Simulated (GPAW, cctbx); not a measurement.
# How far are the atoms of CdBrCl from free atoms?

Aim: compute the bonding part of the density of CdBrCl, find which reflections carry it, and see how it biases an ordinary refinement.

The cell comes from substitution in a known structure type and wasn't matched to any measured phase. All numbers below are calculated.

## Step 1: Relax the structure

The density hangs on the geometry, so cell and atoms are relaxed first, with the symmetry held. The cutoff is set higher than for the density because stress converges slowly with plane waves.

Settings: GPAW 26.7.0, PBE, 570 eV, 4×4×2 k-points (along the axes of the calculation cell), Fermi–Dirac width 0.05 eV, BFGS to 0.03 eV/Å.

```text
cell
1.0
     4.181000000    0.000000000    0.000000000
     0.000000000    4.181000000    0.000000000
     0.000000000    0.000000000    8.691000000
Cd Br Cl
2 2 2
Direct
0.000000000 0.500000000 0.832600000
0.500000000 0.000000000 0.167400000
0.500000000 0.500000000 0.000000000
0.000000000 0.000000000 0.000000000
0.000000000 0.500000000 0.333500000
0.500000000 0.000000000 0.666500000
```

```console
$ OMP_NUM_THREADS=1 mpirun -n 4 gpaw python run.py > gpaw.log
```

```text
BFGS:    0       -8.475718        3.735629
BFGS:    1       -9.092261        3.002476
BFGS:    2      -10.215490        1.288531
BFGS:    3      -10.615784        0.481122
...
BFGS:   26      -13.540313        0.135982
BFGS:   27      -13.551881        0.047913
BFGS:   28      -13.553749        0.028917
cell  5.1948 5.1948 6.2121  90.00 90.00 90.00
volume 167.638 A^3, largest force 0.040 eV/A, largest stress 0.13 GPa
```

The cell moved far, while the k-mesh and basis were chosen for the start, so the final shape may be somewhat biased.

After 28 steps the volume has changed by +10.3 % and the energy by -5.078 eV; the largest stress left is 0.13 GPa. It took 5.6 min on 4 cores of Arm Neoverse V1 (shared host), peak memory 1.4 GiB.

Relaxed structure: P4/nmm (no. 129, origin choice 1), a = 5.1948 Å, b = 5.1948 Å, c = 6.2121 Å, α = 90.00°, β = 90.00°, γ = 90.00°.

| atom | mult. | x | y | z |
| --- | --- | --- | --- | --- |
| Cd1 | 2 | 0 | 1/2 | 0.7954 |
| Br1 | 2 | 1/2 | 1/2 | 0 |
| Cl1 | 2 | 0 | 1/2 | 0.4129 |

## Step 2: Density and charge transfer

X-rays see the whole electron density, so the PAW density is rebuilt with its core regions. Subtracting spherical free atoms from the same code cancels the cores and leaves the deformation density Δρ, the part due to bonding.

Settings: PBE, 450 eV, 4×4×3 k-points (along the axes of the calculation cell), Fermi–Dirac width 0.05 eV; primitive cell of 6 atoms.

```console
$ OMP_NUM_THREADS=1 mpirun -n 4 gpaw python run.py > gpaw.log
```

```text
|iter:   1|       0s |  -15.246185 | -0.68 |       |
|iter:   2|       1s |  -14.891935 | -2.03 | -1.18 |
|iter:   3|       1s |  -13.472534 | -1.11 | -1.22 |
...
|iter:   7|       5s |  -13.453752c| -5.68 | -3.26 |
|iter:   8|       5s |  -13.453754c| -6.87 | -3.93 |
|iter:   9|       6s |  -13.453754c| -7.98c| -4.43c|
```

```text
grid (54, 54, 64)  electrons 200.000  moved by bonding 1.261 e
deformation density beyond 0.5 A of the nuclei: max 0.131, min -0.103 e/A^3
atom        x       y       z   Voronoi charge  moment
Cd1    0.0000  0.5000  0.7953      0.491       0.00
Cd2    0.5000  0.0000  0.2047      0.491       0.00
Br3    0.5000  0.5000  0.0000     -0.162       0.00
Br4    0.0000  0.0000  0.0000     -0.162       0.00
Cl5    0.0000  0.5000  0.4129     -0.329       0.00
Cl6    0.5000  0.0000  0.5871     -0.329       0.00
mean inner potential of superposed free atoms 11.941 V
total magnetic moment 0.000 muB
```

Deformation density in a plane through the shortest contact of the Cd atom at the origin, in 0.01 e/Å³ (clipped at ±99); x from -1.6 to 4.0 Å, y from 2.4 down to -2.4 Å:

```text
  .   .   0   3   1   0   0   0   0   0   0   0   0   0   0   2
 -2   0   4   5   2   0   0   0   0   0   0   0   0   0   0   0
  0   3   5   4   1  -1  -1  -1   0   0   1   1   1   0   0   0
  0   1   2   0  -3  -4  -3  -1   0   2   2   3   2   1   0   0
 -1  -2  -3  -6  -4  -5  -6  -1   3   3   4   6   4   1   0   0
 -2  -4  -7   2   .   7  -7  -2   6   1  -2   .   0   0   0   0
 -2  -5  -7   0   .   .  -2  -2   8  -4   .   .  -8  -3   0   0
 -2  -4  -7   2   .   7  -7  -2   6   1  -2   .   0   0   0   0
 -1  -2  -3  -6  -4  -5  -6  -1   3   3   4   6   4   1   0   0
  0   1   2   0  -3  -4  -3  -1   0   2   2   3   2   1   0   0
  0   3   5   4   1  -1  -1  -1   0   0   1   1   1   0   0   0
 -2   0   4   5   2   0   0   0   0   0   0   0   0   0   0   0
  .   .   0   3   1   0   0   0   0   0   0   0   0   0   0   2
```

Atoms in or within 0.15 Å of the plane: Cd (0.0, 0.0), Cl (2.4, 0.0) Å. Dots mark points within about 0.45 Å of a nucleus; large values next to them are atomic features.

Cl gains most (-0.33 e) and Cd loses most (+0.49 e), as electronegativity suggests. Such charges fall far short of formal ones, since overlapping free atoms already put density on their neighbours. Along the shortest contact from the Cd atom at the map's origin, Cd–Cl at 2.38 Å, Δρ is +0.05 e/Å³ at the midpoint; the highest value on the line, +0.19, lies at the edge of the range, 0.5 Å from Cd, and is an atomic rather than a bond feature: a modest build-up. At the midpoints of other shortest contacts it is +0.02 (Cd–Br, 2.89 Å) e/Å³. Point values carry grid noise of about 0.01 e/Å³. The run needed 9 iterations, 12 s.

## Step 3: Structure factors

The Fourier components of Δρ, added to those of the free atoms, give the static X-ray structure factors; the Mott–Bethe relation turns them into the Fourier components V of the potential that fast electrons feel.

```text
static structure factors of the conventional cell: F in electrons, V (Mott-Bethe) in volts
   h  k  l      d  |F| table  |F| free   |F| DFT   change   |V| free  |V| DFT  change %
   0  0  1  6.2121    65.309    65.322    64.882   -0.440     2.779    3.243     16.7
   1  0  1  3.9851    68.228    68.279    67.750   -0.530     2.671    2.900      8.6
   1  1  0  3.6733    52.082    52.111    51.874   -0.238     2.910    2.998      3.0
   1  1  1  3.1619    58.856    58.900    59.401    0.501     3.593    3.456     -3.8
   0  0  2  3.1060     1.752     1.804     2.443    0.638     0.775    0.607    -21.7
   1  0  2  2.6659    64.808    64.796    64.992    0.196     3.347    3.309     -1.1
   2  0  0  2.5974   159.357   159.350   159.466    0.116     7.498    7.477     -0.3
   2  0  1  2.3964    56.277    56.257    56.179   -0.078     1.837    1.849      0.7
   1  1  2  2.3718   108.313   108.249   108.198   -0.051     4.154    4.162      0.2
   2  1  1  2.1760    59.740    59.609    59.705    0.096     1.919    1.906     -0.6
   0  0  3  2.0707     1.525     1.414     1.611    0.197     0.167    0.190     13.8
   2  0  2  1.9925     0.428     0.559     0.399   -0.160     0.454    0.472      3.8
   1  0  3  1.9235    67.270    67.237    67.233   -0.004     3.003    3.003      0.0
   2  1  2  1.8604    55.850    55.826    55.705   -0.122     2.479    2.490      0.5
```

The largest X-ray change is +0.64 e on 002, 35.4 % of |F|. For electrons V goes as (Z − F)/g², and among components above 0.1 V the largest relative change is this: |V| of 002 moves by -21.7 % (0.78 to 0.61 V) against +35.4 % in |F|. The tabulated Hartree–Fock atoms differ from the free DFT atoms by up to 0.13 e, so the choice of reference atom matters too.

## Step 4: Which functional?

The same geometry is run with other functionals, to see whether the bonding signal is larger than the spread between approximations. Free atoms are LDA for LDA and PBE otherwise. Any other changed setting is in the row's label.

```csv
run,ΔF 002 (e),ΔF 101 (e),ΔF 111 (e),q(Cl) (e),moved (e),time
PBE,+0.638,-0.530,+0.501,-0.329,1.261,12 s
LDA,+0.581,-0.511,+0.416,-0.317,1.167,11 s
revPBE,+0.663,-0.538,+0.542,-0.335,1.352,12 s
```

At the base's settings ΔF(002) spans +0.581 to +0.663 e, a spread of 13 % of the PBE value; over the three listed reflections the spread is at most 25 %, so the sign holds and the size hangs on the functional. Times are from shared hosts.

## Step 5: What a spherical-atom refinement makes of it

Routine crystallography fits spherical atoms. To see the bias, intensities are simulated from tabulated atoms plus the DFT change ΔF, so that bonding alone can misfit (10634 reflections of the full sphere, merged to the counts below, to 0.4 Å, 0.5 % proportional noise plus counting noise, assumed isotropic U as listed, Δρ smeared by the mean U) and refined with cctbx over different ranges.

```
                    range  data      R1  GooF  U Cd1 (true 0.0079)  U Br1 (true 0.0089)  U Cl1 (true 0.0114)  largest shift (Å)  Δρ max, min (e/Å³)
                 all data   824  0.0048  0.99               0.0079               0.0089               0.0114             0.0000         0.32, -0.30
 low resolution, d > 0.84   109  0.0025  1.17               0.0079               0.0090               0.0114             0.0005         0.09, -0.09
     high order, d < 0.75   679  0.0060  0.95               0.0079               0.0089               0.0114             0.0001         0.31, -0.26
occupancies free, d > 0.7   178  0.0028  1.09               0.0079               0.0089               0.0116             0.0004         0.18, -0.14
```

With all data GooF is 0.99, so at this noise the bonding hardly shows; the top residual peak lies 0.75 Å from Cl and 3.09 Å from Cd. No U is off by more than 3 s.u. at low resolution. With Cd1 held at 1 and the scale free, the other occupancies refine to Br1 1.000(0.001) and Cl1 1.004(0.002), within three s.u. of full.

## Step 6: Answer

Bonding moves 1.26 e in the primitive cell of CdBrCl and changes the structure factors of the conventional cell in the table above by at most 0.64 e (002, 35.4 %), and among reflections above 2 % of the strongest by up to 0.9 % (111). The shortest bond, Cd–Cl, has Δρ = +0.05 e/Å³ at its midpoint. At the base's settings ΔF(002) spans +0.581 to +0.663 e, a spread of 13 % of the PBE value; over the three listed reflections the spread is at most 25 %, so the sign holds and the size hangs on the functional. With all data GooF is 0.99, so at this noise the bonding hardly shows. Limits: static density, frozen cores, no spin–orbit coupling.

[Outputs are excerpts: Python notices, other lines and further rows are left out; steps that failed or that the build refused (PBEsol, TPSS) are not shown.]

[Logs are printed without paths, hosts, clocks, repeated set-up lines and the standing remarks that a program may print on its own settings, such as how far it seeks lower states.]
